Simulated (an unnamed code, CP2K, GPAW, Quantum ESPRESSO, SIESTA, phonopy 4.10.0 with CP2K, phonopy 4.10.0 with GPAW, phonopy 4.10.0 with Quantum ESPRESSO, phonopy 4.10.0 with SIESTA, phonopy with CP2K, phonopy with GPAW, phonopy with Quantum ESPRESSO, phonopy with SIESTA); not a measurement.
# Na3TeI (Pm-3m): modes at Γ in several programs

Aim: the zone-centre modes of Na3TeI (Pm-3m) from the forces on displaced atoms, in more than one program.

Method: DFT PBEsol, plane waves, GBRV ultrasoft pseudopotentials (first level), in Quantum ESPRESSO 7.5.

The structure was built from a prototype and need not be the compound's stable phase.

### 1. The starting structure

It takes space group Pm-3m (No. 221, cubic). Conventional cell: a = 6.137 Å, b = 6.137 Å, c = 6.137 Å, α = 90.00°, β = 90.00°, γ = 90.00°. Nearest to I lie 12 Na at 4.34 Å. Nearest to Te lie 6 Na at 3.07 Å. Nearest to Na lie 2 Te at 3.07 Å. Farther neighbours and most contacts between anions are not listed.

Structure file:

```cif
data_structure
_symmetry_space_group_name_H-M 'P 1'
_symmetry_Int_Tables_number 1
_cell_length_a 6.1370
_cell_length_b 6.1370
_cell_length_c 6.1370
_cell_angle_alpha 90.000
_cell_angle_beta 90.000
_cell_angle_gamma 90.000
_cell_volume 231.14
loop_
_atom_site_label
_atom_site_type_symbol
_atom_site_fract_x
_atom_site_fract_y
_atom_site_fract_z
_atom_site_occupancy
I1 I 0.00000 0.00000 0.00000 1
Te2 Te 0.50000 0.50000 0.50000 1
Na3 Na 0.50000 0.50000 0.00000 1
Na4 Na 0.50000 0.00000 0.50000 1
Na5 Na 0.00000 0.50000 0.50000 1
```

### 2. A probe with smearing

A cheap run with smearing and empty bands tells whether the crystal has a gap, which sets the smearing width and the k meshes later on.

This step: DFT PBEsol, scalar-relativistic, plane waves, PAW; PAW set soft_1 (unnamed code).

The input, input.yaml:

```yaml
crystal:
  lattice:
    - [6.137, 0.0, 0.0]
    - [0.0, 6.137, 0.0]
    - [0.0, 0.0, 6.137]
  atoms:
    - { symbol: I, position: [0.0, 0.0, 0.0] }
    - { symbol: Te, position: [0.5, 0.5, 0.5] }
    - { symbol: Na, position: [0.5, 0.5, 0.0] }
    - { symbol: Na, position: [0.5, 0.0, 0.5] }
    - { symbol: Na, position: [0.0, 0.5, 0.5] }
kpoints:
  mp_grid: { grid: [4, 4, 4] }
hamiltonian:
  xc: pbesol
  pseudopotentials: { kind: paw, paw: { folder: soft_1 }, xc_functional: pbe }
scf:
  occupations: { method: gaussian, width: 0.1 }
output:
  forces: true
  stress: true
  eigenvalues: true
```

The run is started by

```bash
dft run input.yaml --threads 4 --pin off --max-ram 9216MiB --backend cpu --events-out ev --progress --plain --runs-dir out
```

The runs that follow: the level's own cell, Quantum ESPRESSO PBEsol; forces on displaced atoms, Quantum ESPRESSO PBEsol (own cell); from forces to phonons, Quantum ESPRESSO PBEsol (own cell); displaced cells, GPAW LDA; from forces to phonons, GPAW LDA; side by side: Quantum ESPRESSO PBEsol GBRV ultrasoft 45 (own cell) and GPAW LDA 650; forces on displaced atoms, SIESTA PBEsol DZP; force constants by phonopy, SIESTA PBEsol DZP; side by side: Quantum ESPRESSO PBEsol GBRV ultrasoft 45 (own cell) and SIESTA PBEsol DZP; displaced cells, CP2K GFN1-xTB; force constants by phonopy, CP2K GFN1-xTB; side by side: Quantum ESPRESSO PBEsol GBRV ultrasoft 45 (own cell) and CP2K GFN1-xTB; all levels side by side. Settings of the main run: X PBEsol, P GBRV ultrasoft, cutoff 45 Ry, smearing width 0.002 Ry, 4×4×4 k-mesh, own relaxed cell on, 1×1×1 supercell, displacement 0.02 Å, n displaced cells 3.

**Question.** What will these runs give for the highest and lowest optical mode, Quantum ESPRESSO PBEsol GBRV ultrasoft 45 (own cell); and highest optical zone-centre mode (first level)?

With Quantum ESPRESSO PBEsol the optical modes of Na3TeI at the zone centre run from 62i to 259 cm⁻¹, so the structure is a saddle point at this level. Without the LO-TO term the highest polar mode is the transverse one. In the first level's cell, GPAW LDA 650 misses Quantum ESPRESSO PBEsol GBRV ultrasoft 45 by 2.1 %, and CP2K GFN1-xTB, the farthest of those kept, misses it by 5.4 % of its highest frequency (root mean square). Of the further levels GPAW LDA 650 and SIESTA PBEsol DZP stand closest, 3.8 % apart by the same measure.

- highest and lowest optical mode, Quantum ESPRESSO PBEsol GBRV ultrasoft 45 (own cell): 259 and -62 cm⁻¹
- highest and lowest optical mode, GPAW LDA 650: 249 and -63 cm⁻¹
- highest and lowest optical mode, SIESTA PBEsol DZP: 265 and -66 cm⁻¹
- highest and lowest optical mode, CP2K GFN1-xTB: 276 and -62 cm⁻¹
- highest optical zone-centre mode (no LO-TO term) (first level): 259.3 cm⁻¹

Imaginary modes count as negative numbers here; near zero a small change of the force constants moves a frequency far, so these shares overstate differences in soft modes and another measure could rank the levels otherwise. Where modes are paired by rank, a crossing of modes can hide larger changes than these shares show. Run on this crystal but set aside and not shown: SIESTA PBEsol DZP (a grid too coarse for forces; it missed the first level by 314 % in the root mean square). Every level has imaginary modes at the zone centre, so this structure is a saddle point. No LO-TO term was added to the displaced-cell results, so polar modes near Γ lack their splitting. Fitted and semiempirical models are trusted only near the systems that they were fitted to. These are harmonic frequencies at zero temperature: anharmonic shifts and linewidths and thermal expansion are left out. Spin-orbit coupling is left out, which can matter for the heavy elements here. The unnamed code's run uses PAW files made for PBE under another functional. The structure is a hypothetical one, built on a prototype.

Wall times in the study that this comes from, which may hold more runs than are used here (Na3TeI, 5 atoms, k-mesh 4×4×4), on shared hosts:

| program | run | level | cutoff | basis | supercell | hardware | wall time |
| --- | --- | --- | --- | --- | --- | --- | --- |
| unnamed code | SCF | PBEsol | 420 eV | – | – | 4 threads of Arm Neoverse V1 | 1.8 s |

[Host names and launcher messages were left out of these logs when they were recorded.]

[Logs are printed without paths, hosts, clocks, repeated set-up lines and the standing remarks that a program may print on its own settings, such as how far it seeks lower states.]

[Hosts, paths, dates, database ids (printed as entryN), source tags and the programs' standing remarks are cut or masked in the printed files.]
